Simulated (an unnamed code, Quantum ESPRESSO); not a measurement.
# Screening and band shifts of F-GaN-H chair, 1 layer, part 3 of 6

Wanted: polarisability and gap of F-GaN-H chair, 1 layer against a perpendicular field.

Quantum ESPRESSO 7.5; plane-wave DFT, RPBE, GBRV ultrasoft pseudopotentials made under PBE; geometry and cross-check by the unnamed code with PAW datasets.

So far. Step 3 (SCF with pw.x: no field): The run needed 12 iterations to bring the estimated error under 1e-09 Ry; the largest force on any atom, held or free, is 0.36 eV/Å. Step 4 (Potential by pp.x): The vacuum is flat to 0.1 meV/Å, so its level is well defined. Inside the slab the curve depends on the local part of the pseudopotentials; only the vacuum level has a meaning of its own.

**5. Band structure: no field**

A bands run reads the converged density and follows the path given under K_POINTS.

File f0.bands.in:

```
&control
  prefix = 'f0.bands'
  outdir = './out'
  pseudo_dir = './pseudo'
  calculation = 'bands'
  tefield = .true.
  dipfield = .true.
/
&system
  ibrav = 0
  nat = 4
  ntyp = 4
  ecutwfc = 40
  ecutrho = 200
  input_dft = 'rpbe'
  occupations = 'smearing'
  smearing = 'fd'
  degauss = 0.004
  edir = 3
  emaxpos = 0.97
  eopreg = 0.04
  eamp = 0.0
  nbnd = 22
/
&electrons
  conv_thr = 1e-07
  mixing_beta = 0.4
  electron_maxstep = 120
  mixing_mode = 'local-TF'
/
ATOMIC_SPECIES
  H   1.0080  h_pbe_v1.4.uspp.F.UPF
  N   14.0070  n_pbe_v1.2.uspp.F.UPF
  Ga  69.7230  ga_pbe_v1.4.uspp.F.UPF
  F   18.9984  f_pbe_v1.4.uspp.F.UPF
CELL_PARAMETERS angstrom
  3.26401005795799 0.00000000000000 -0.00000000000000
  -1.63200502897899 2.82671562839953 0.00000000000000
  -0.00000000000000 -0.00000000000000 20.45333333330000
ATOMIC_POSITIONS crystal
  H   0.666666666667 0.333333333333 0.415488864226
  N   0.666666666667 0.333333333333 0.465659091300
  Ga  0.333333333333 0.666666666667 0.498210364057
  F   0.333333333333 0.666666666667 0.582995005018
K_POINTS crystal_b
4
  0.0000000000 0.0000000000 0.0000000000 14
  0.5000000000 0.0000000000 0.0000000000 14
  0.3333333333 0.3333333333 0.0000000000 14
  0.0000000000 0.0000000000 0.0000000000 1
```

Run with:

```console
$ cp -r out/f0.save out/f0.bands.save
$ cp out/f0.xml out/f0.bands.xml
$ OMP_NUM_THREADS=1 mpirun -n 4 pw.x -nk 4 -in f0.bands.in > f0.bands.out
```

Output:

```text
[banner, memory and clock lines left out]
Program PWSCF v.7.5 starts

          URL

     Presently no symmetry can be used with electric field

     IMPORTANT: XC functional enforced from input :
     Exchange-correlation= RPBE
                           (   1   4  44   4   0   0   0)
     Any further DFT definition will be discarded
     Please, verify this is what you really want

     Atomic positions and unit cell read from directory:
     ./out/f0.bands.save/

     G-vector sticks info

     bravais-lattice index     =            0
     lattice parameter (alat)  =       6.1681  a.u.
     unit-cell volume          =    1273.4864 (a.u.)^3
     number of atoms/cell      =            4
     number of atomic types    =            4
     number of electrons       =        32.00
     number of Kohn-Sham states=           22
     kinetic-energy cutoff     =      40.0000  Ry
     charge density cutoff     =     200.0000  Ry
     Exchange-correlation= RPBE
                           (   1   4  44   4   0   0   0)

     celldm(1)=   6.168085  celldm(2)=   0.000000  celldm(3)=   0.000000
     celldm(4)=   0.000000  celldm(5)=   0.000000  celldm(6)=   0.000000

     crystal axes: (cart. coord. in units of alat)
               a(1) = (   1.000000   0.000000  -0.000000 )
               a(2) = (  -0.500000   0.866025   0.000000 )
               a(3) = (  -0.000000  -0.000000   6.266321 )

     reciprocal axes: (cart. coord. in units 2 pi/alat)
               b(1) = (  1.000000  0.577350  0.000000 )
               b(2) = (  0.000000  1.154701  0.000000 )
               b(3) = (  0.000000  0.000000  0.159583 )

     PseudoPot. # 1 for H  read from file:
     ./pseudo/h_pbe_v1.4.uspp.F.UPF
     Pseudo is Ultrasoft, Zval =  1.0
     Generated by new atomic code, or converted to UPF format
     Using radial grid of  615 points,  2 beta functions with:
                l(1) =   0
                l(2) =   0
     Q(r) pseudized with  8 coefficients,  rinner =    0.700

     PseudoPot. # 2 for N  read from file:
     ./pseudo/n_pbe_v1.2.uspp.F.UPF
     Pseudo is Ultrasoft + core correction, Zval =  5.0
     Generated by new atomic code, or converted to UPF format
     Using radial grid of  729 points,  4 beta functions with:
                l(1) =   0
                l(2) =   0
                l(3) =   1
                l(4) =   1
     Q(r) pseudized with  8 coefficients,  rinner =    0.900   0.900   0.900

     PseudoPot. # 3 for Ga read from file:
     ./pseudo/ga_pbe_v1.4.uspp.F.UPF
     Pseudo is Ultrasoft + core correction, Zval = 19.0
     Generated by new atomic code, or converted to UPF format
     Using radial grid of  871 points,  6 beta functions with:
                l(1) =   0
                l(2) =   0
                l(3) =   1
                l(4) =   1
                l(5) =   2
                l(6) =   2
     Q(r) pseudized with  8 coefficients,  rinner =    1.250   1.250   1.250
                                                       1.250   1.250

     PseudoPot. # 4 for F  read from file:
     ./pseudo/f_pbe_v1.4.uspp.F.UPF
     Pseudo is Ultrasoft, Zval =  7.0
     Generated by new atomic code, or converted to UPF format
     Using radial grid of  799 points,  4 beta functions with:
                l(1) =   0
                l(2) =   0
                l(3) =   1
                l(4) =   1
     Q(r) pseudized with  8 coefficients,  rinner =    0.950   0.950   0.950

     atomic species   valence    mass     pseudopotential
     H                 1.00     1.00800     H ( 1.00)
     N                 5.00    14.00700     N ( 1.00)
     Ga               19.00    69.72300     Ga( 1.00)
     F                 7.00    18.99840     F ( 1.00)

     No symmetry found

   Cartesian axes

     site n.     atom                  positions (alat units)
         1        H      tau(   1) = (   0.5000000   0.2886751   2.6035864  )
         2        N      tau(   2) = (   0.5000000   0.2886751   2.9179691  )
         3        Ga     tau(   3) = (  -0.0000000   0.5773503   3.1219458  )
         4        F      tau(   4) = (  -0.0000000   0.5773503   3.6532336  )

     number of k points=    43  Fermi-Dirac smearing, width (Ry)=  0.0040
                       cart. coord. in units 2pi/alat
        k(    1) = (   0.0000000   0.0000000   0.0000000), wk =   0.0465116
        k(    2) = (   0.0357143   0.0206197   0.0000000), wk =   0.0465116
        k(    3) = (   0.0714286   0.0412393   0.0000000), wk =   0.0465116
        k(    4) = (   0.1071429   0.0618590   0.0000000), wk =   0.0465116
        k(    5) = (   0.1428571   0.0824786   0.0000000), wk =   0.0465116
        k(    6) = (   0.1785714   0.1030983   0.0000000), wk =   0.0465116
        k(    7) = (   0.2142857   0.1237179   0.0000000), wk =   0.0465116
        k(    8) = (   0.2500000   0.1443376   0.0000000), wk =   0.0465116
        k(    9) = (   0.2857143   0.1649572   0.0000000), wk =   0.0465116
        k(   10) = (   0.3214286   0.1855769   0.0000000), wk =   0.0465116
        k(   11) = (   0.3571429   0.2061965   0.0000000), wk =   0.0465116
        k(   12) = (   0.3928571   0.2268162   0.0000000), wk =   0.0465116
        k(   13) = (   0.4285714   0.2474358   0.0000000), wk =   0.0465116
        k(   14) = (   0.4642857   0.2680555   0.0000000), wk =   0.0465116
        k(   15) = (   0.5000000   0.2886751   0.0000000), wk =   0.0465116
        k(   16) = (   0.4880952   0.3092948   0.0000000), wk =   0.0465116
        k(   17) = (   0.4761905   0.3299144   0.0000000), wk =   0.0465116
        k(   18) = (   0.4642857   0.3505341   0.0000000), wk =   0.0465116
        k(   19) = (   0.4523810   0.3711537   0.0000000), wk =   0.0465116
        k(   20) = (   0.4404762   0.3917734   0.0000000), wk =   0.0465116
        k(   21) = (   0.4285714   0.4123930   0.0000000), wk =   0.0465116
        k(   22) = (   0.4166667   0.4330127   0.0000000), wk =   0.0465116
        k(   23) = (   0.4047619   0.4536324   0.0000000), wk =   0.0465116
        k(   24) = (   0.3928571   0.4742520   0.0000000), wk =   0.0465116
        k(   25) = (   0.3809524   0.4948717   0.0000000), wk =   0.0465116
        k(   26) = (   0.3690476   0.5154913   0.0000000), wk =   0.0465116
        k(   27) = (   0.3571429   0.5361110   0.0000000), wk =   0.0465116
        k(   28) = (   0.3452381   0.5567306   0.0000000), wk =   0.0465116
        k(   29) = (   0.3333333   0.5773503   0.0000000), wk =   0.0465116
        k(   30) = (   0.3095238   0.5361110   0.0000000), wk =   0.0465116
        k(   31) = (   0.2857143   0.4948717   0.0000000), wk =   0.0465116
        k(   32) = (   0.2619048   0.4536324   0.0000000), wk =   0.0465116
[...]
-16.9030 -16.5488 -10.1078  -9.5733  -6.3749  -6.2723  -5.5140  -4.7158
     1.0182   2.0146   2.6501   3.5311   4.0409   4.1876

          k = 0.4881 0.3093 0.0000 (  5448 PWs)   bands (ev):

   -96.6955 -96.6950 -96.6413 -24.5754 -19.5485 -17.1738 -17.1467 -17.0184
   -16.9031 -16.5471 -10.1041  -9.5711  -6.4098  -6.2598  -5.5104  -4.7209
     1.0423   2.0220   2.6595   3.5368   4.0481   4.1937

          k = 0.4762 0.3299 0.0000 (  5462 PWs)   bands (ev):

   -96.6956 -96.6951 -96.6413 -24.5749 -19.5468 -17.1719 -17.1477 -17.0200
   -16.9033 -16.5421 -10.0930  -9.5645  -6.4934  -6.2417  -5.5003  -4.7355
     1.1128   2.0443   2.6876   3.5539   4.0696   4.2119

          k = 0.4643 0.3505 0.0000 (  5462 PWs)   bands (ev):

   -96.6955 -96.6951 -96.6413 -24.5742 -19.5441 -17.1688 -17.1492 -17.0225
   -16.9035 -16.5339 -10.0749  -9.5535  -6.6104  -6.2285  -5.4852  -4.7587
     1.2244   2.0814   2.7344   3.5822   4.1052   4.2424

          k = 0.4524 0.3712 0.0000 (  5458 PWs)   bands (ev):

   -96.6955 -96.6951 -96.6413 -24.5731 -19.5405 -17.1648 -17.1509 -17.0260
   -16.9039 -16.5230 -10.0500  -9.5383  -6.7545  -6.2195  -5.4669  -4.7889
     1.3691   2.1333   2.7995   3.6211   4.1548   4.2852

          k = 0.4405 0.3918 0.0000 (  5456 PWs)   bands (ev):

   -96.6955 -96.6951 -96.6413 -24.5719 -19.5362 -17.1607 -17.1517 -17.0302
   -16.9044 -16.5099 -10.0190  -9.5190  -6.9199  -6.2133  -5.4465  -4.8247
     1.5375   2.1998   2.8817   3.6701   4.2178   4.3402

          k = 0.4286 0.4124 0.0000 (  5438 PWs)   bands (ev):

   -96.6954 -96.6951 -96.6412 -24.5705 -19.5312 -17.1595 -17.1488 -17.0351
   -16.9050 -16.4951  -9.9827  -9.4958  -7.1002  -6.2088  -5.4245  -4.8645
     1.7200   2.2808   2.9783   3.7285   4.2939   4.4071

          k = 0.4167 0.4330 0.0000 (  5432 PWs)   bands (ev):

   -96.6954 -96.6950 -96.6412 -24.5689 -19.5259 -17.1609 -17.1425 -17.0407
   -16.9056 -16.4792  -9.9420  -9.4694  -7.2884  -6.2057  -5.4012  -4.9072
     1.9081   2.3761   3.0839   3.7956   4.3824   4.4847

          k = 0.4048 0.4536 0.0000 (  5442 PWs)   bands (ev):

   -96.6955 -96.6950 -96.6413 -24.5674 -19.5205 -17.1628 -17.1348 -17.0466
   -16.9063 -16.4629  -9.8983  -9.4406  -7.4774  -6.2034  -5.3767  -4.9513
     2.0954   2.4853   3.1900   3.8696   4.4814   4.5702

          k = 0.3929 0.4743 0.0000 (  5446 PWs)   bands (ev):

   -96.6954 -96.6951 -96.6413 -24.5658 -19.5152 -17.1646 -17.1266 -17.0529
   -16.9069 -16.4471  -9.8530  -9.4110  -7.6595  -6.2019  -5.3509  -4.9960
     2.2781   2.6079   3.2864   3.9446   4.5791   4.6587

          k = 0.3810 0.4949 0.0000 (  5444 PWs)   bands (ev):

   -96.6954 -96.6951 -96.6413 -24.5644 -19.5103 -17.1661 -17.1183 -17.0593
   -16.9075 -16.4324  -9.8077  -9.3830  -7.8266  -6.2010  -5.3241  -5.0401
     2.4543   2.7434   3.3634   4.0029   4.5928   4.7632

          k = 0.3690 0.5155 0.0000 (  5442 PWs)   bands (ev):

   -96.6953 -96.6952 -96.6413 -24.5631 -19.5060 -17.1672 -17.1102 -17.0657
   -16.9080 -16.4197  -9.7647  -9.3601  -7.9698  -6.2006  -5.2965  -5.0824
     2.6222   2.8913   3.4157   3.9974   4.4768   4.8985

          k = 0.3571 0.5361 0.0000 (  5434 PWs)   bands (ev):

   -96.6953 -96.6952 -96.6413 -24.5621 -19.5026 -17.1679 -17.1028 -17.0717
   -16.9083 -16.4097  -9.7269  -9.3461  -8.0796  -6.2005  -5.2686  -5.1215
     2.7780   3.0512   3.4426   3.8643   4.4013   5.0519

          k = 0.3452 0.5567 0.0000 (  5438 PWs)   bands (ev):

   -96.6953 -96.6952 -96.6413 -24.5615 -19.5004 -17.1682 -17.0969 -17.0766
   -16.9084 -16.4033  -9.6987  -9.3421  -8.1477  -6.2006  -5.2426  -5.1546
     2.9098   3.2216   3.4478   3.6428   4.3834   5.2206

          k = 0.3333 0.5774 0.0000 (  5442 PWs)   bands (ev):

   -96.6953 -96.6952 -96.6413 -24.5613 -19.4996 -17.1683 -17.0945 -17.0787
   -16.9085 -16.4010  -9.6875  -9.3432  -8.1703  -6.2007  -5.2289  -5.1708
     2.9760   3.3598   3.4537   3.4550   4.3802   5.3784

          k = 0.3095 0.5361 0.0000 (  5446 PWs)   bands (ev):

   -96.6953 -96.6952 -96.6413 -24.5623 -19.5032 -17.1682 -17.1005 -17.0740
   -16.9086 -16.4111  -9.7402  -9.3170  -8.0920  -6.1999  -5.2615  -5.1274
     2.6257   3.2346   3.4785   3.8245   4.3844   4.7094

          k = 0.2857 0.4949 0.0000 (  5450 PWs)   bands (ev):

   -96.6954 -96.6951 -96.6414 -24.5657 -19.5150 -17.1682 -17.1090 -17.0693
   -16.9100 -16.4427  -9.8644  -9.2282  -7.8983  -6.1962  -5.2927  -5.0630
     2.0498   3.0816   3.5301   3.8752   4.2377   4.6818

          k = 0.2619 0.4536 0.0000 (  5434 PWs)   bands (ev):

   -96.6953 -96.6950 -96.6413 -24.5717 -19.5364 -17.1695 -17.1163 -17.0674
   -16.9152 -16.4946  -9.9988  -9.0888  -7.6386  -6.1881  -5.3023  -4.9967
     1.4712   2.8772   3.1698   3.5469   4.5602   4.6937

          k = 0.2381 0.4124 0.0000 (  5434 PWs)   bands (ev):

   -96.6953 -96.6950 -96.6413 -24.5803 -19.5681 -17.1726 -17.1224 -17.0670
   -16.9267 -16.5616 -10.1198  -8.8990  -7.3433  -6.1748  -5.2887  -4.9313
     0.9177   2.4786   2.7146   3.4897   4.1202   4.8016

          k = 0.2143 0.3712 0.0000 (  5454 PWs)   bands (ev):

   -96.6954 -96.6950 -96.6414 -24.5914 -19.6104 -17.1783 -17.1279 -17.0669
   -16.9470 -16.6349 -10.2266  -8.6524  -7.0326  -6.1558  -5.2525  -4.8683
     0.4000   1.9091   2.4413   3.3871   3.6968   4.8286

          k = 0.1905 0.3299 0.0000 (  5446 PWs)   bands (ev):

   -96.6954 -96.6949 -96.6413 -24.6045 -19.6624 -17.1871 -17.1335 -17.0670
   -16.9759 -16.7049 -10.3239  -8.3457  -6.7242  -6.1290  -5.1964  -4.8085
    -0.0762   1.3808   2.1270   3.1185   3.5277   4.7296

          k = 0.1667 0.2887 0.0000 (  5442 PWs)   bands (ev):

   -96.6952 -96.6949 -96.6413 -24.6190 -19.7223 -17.1990 -17.1417 -17.0681
   -17.0082 -16.7652 -10.4152  -7.9826  -6.4406  -6.0849  -5.1247  -4.7524
    -0.5078   0.9064   1.7651   2.8016   3.4651   4.6332

          k = 0.1429 0.2474 0.0000 (  5426 PWs)   bands (ev):

   -96.6951 -96.6948 -96.6414 -24.6342 -19.7871 -17.2132 -17.1585 -17.0715
   -17.0312 -16.8144 -10.5009  -7.5755  -6.2314  -5.9829  -5.0428  -4.7004
    -0.8942   0.4858   1.3809   2.5071   3.3902   4.5634

          k = 0.1190 0.2062 0.0000 (  5416 PWs)   bands (ev):

   -96.6948 -96.6948 -96.6414 -24.6490 -19.8528 -17.2285 -17.1866 -17.0734
   -17.0400 -16.8549 -10.5795  -7.1485  -6.1250  -5.7952  -4.9558  -4.6532
    -1.2368   0.1167   1.0011   2.2364   3.2830   4.4041

          k = 0.0952 0.1650 0.0000 (  5429 PWs)   bands (ev):

   -96.6948 -96.6948 -96.6414 -24.6628 -19.9148 -17.2436 -17.2179 -17.0699
   -17.0419 -16.8892 -10.6486  -6.7517  -6.0226  -5.5998  -4.8667  -4.6123
    -1.5393  -0.2042   0.6480   1.9960   3.1534   4.1984

          k = 0.0714 0.1237 0.0000 (  5443 PWs)   bands (ev):

   -96.6949 -96.6948 -96.6414 -24.6745 -19.9686 -17.2573 -17.2446 -17.0624
   -17.0418 -16.9185 -10.7055  -6.4795  -5.8260  -5.4386  -4.7749  -4.5798
    -1.8063  -0.4786   0.3442   1.7960   3.0209   4.0203

          k = 0.0476 0.0825 0.0000 (  5447 PWs)   bands (ev):

   -96.6949 -96.6948 -96.6413 -24.6835 -20.0103 -17.2683 -17.2637 -17.0531
   -17.0413 -16.9426 -10.7479  -6.3620  -5.5445  -5.3233  -4.6783  -4.5578
    -2.0373  -0.6994   0.1129   1.6463   2.9068   3.8898

          k = 0.0238 0.0412 0.0000 (  5457 PWs)   bands (ev):

   -96.6949 -96.6949 -96.6413 -24.6891 -20.0366 -17.2757 -17.2747 -17.0445
   -17.0408 -16.9598 -10.7740  -6.3205  -5.3166  -5.2557  -4.5864  -4.5464
    -2.2117  -0.8471  -0.0297   1.5538   2.8299   3.8112

          k = 0.0000 0.0000 0.0000 (  5441 PWs)   bands (ev):

   -96.6949 -96.6949 -96.6412 -24.6910 -20.0455 -17.2783 -17.2783 -17.0407
   -17.0407 -16.9665 -10.7829  -6.3100  -5.2336  -5.2336  -4.5432  -4.5432
    -2.2805  -0.8995  -0.0776   1.5225   2.8029   3.7849

     XML data file, pseudopotentials, collected wavefunctions

Note: The following floating-point exceptions are signalling: IEEE_UNDERFLOW_FLAG
Note: The following floating-point exceptions are signalling: IEEE_UNDERFLOW_FLAG
Note: The following floating-point exceptions are signalling: IEEE_UNDERFLOW_FLAG
Note: The following floating-point exceptions are signalling: IEEE_UNDERFLOW_FLAG
[key lines of the parts left out:]
Dipole field         -0.0070 Ry au,
```

Read from the output:

| Quantity | Value |
| --- | --- |
| conduction bottom, on the run's zero | -2.281 eV |

Band numbers count within the set of bands kept for display. Electronic bands along the path, in eV, zero at the highest filled level of the SCF mesh; v1 is the highest filled band, c1 the lowest empty one:

```tsv
point	v4	v3	v2	v1	c1	c2	c3	c4
Γ	-0.69	-0.69	0.00	0.00	2.26	3.64	4.47	6.07
halfway	-1.62	-1.30	-0.59	-0.09	3.64	5.02	5.83	7.06
M	-1.83	-1.73	-0.97	-0.17	5.56	6.56	7.19	8.07
halfway	-2.75	-1.66	-0.86	-0.36	6.45	6.92	7.63	8.34
K	-3.63	-1.66	-0.69	-0.63	7.52	7.90	8.00	8.00
halfway	-1.90	-1.54	-0.58	-0.21	4.04	5.45	6.31	7.34
Γ	-0.69	-0.69	0.00	0.00	2.26	3.64	4.47	6.07
```

The electronic bands as a text plot (rows in eV, shown from -6.2 to 6.1 only):

```
    5.8 |+       +++ +++     ++++             +    +  ++        +
    5.3 |       +   +     +++                  ++   ++  +++
    4.8 |  +++++ +++   +++                       ++   +++  +++
    4.3 |++   +++    ++                            +++   ++++ +++
    3.8 |+++++     ++                                 ++     ++++
    3.2 |       +++                                     +++
    2.7 |    +++                                           +++
    2.2 |++++                                                 +++
    1.7 |
    1.2 |
    0.7 |
    0.2 |**********                                      ********
   -0.3 |  *****************************  ********************
   -0.9 |********   ********************************     ********
   -1.4 |    **********                          ************
   -1.9 |*******    *****************************   ****   ******
   -2.4 |       *               ***              ***    ***
   -2.9 |        **                ***        ***     **
   -3.4 |          **                 ********      **
   -3.9 |            **                          ***
   -4.4 |              ***                  *****
   -5.0 |                 ******************
   -5.5 |               ***************     *******
   -6.0 |***************                           **************
         Γ                   M           K                      Γ
```

Along this path the valence top lies at Γ and the conduction bottom at Γ.

(Part 3 of 6 ends here.)

[Logs are printed without paths, hosts, clocks, repeated set-up lines and the standing remarks that a program may print on its own settings, such as how far it seeks lower states.]

[Hosts, paths, dates, database ids (printed as entryN), source tags and the programs' standing remarks are cut or masked in the printed files.]

[Maps of the electrostatic potential energy from the unnamed code leave out the sawtooth potential of an applied field or a dipole correction, so their vacuum need not be flat; planar profiles and work functions include it.]
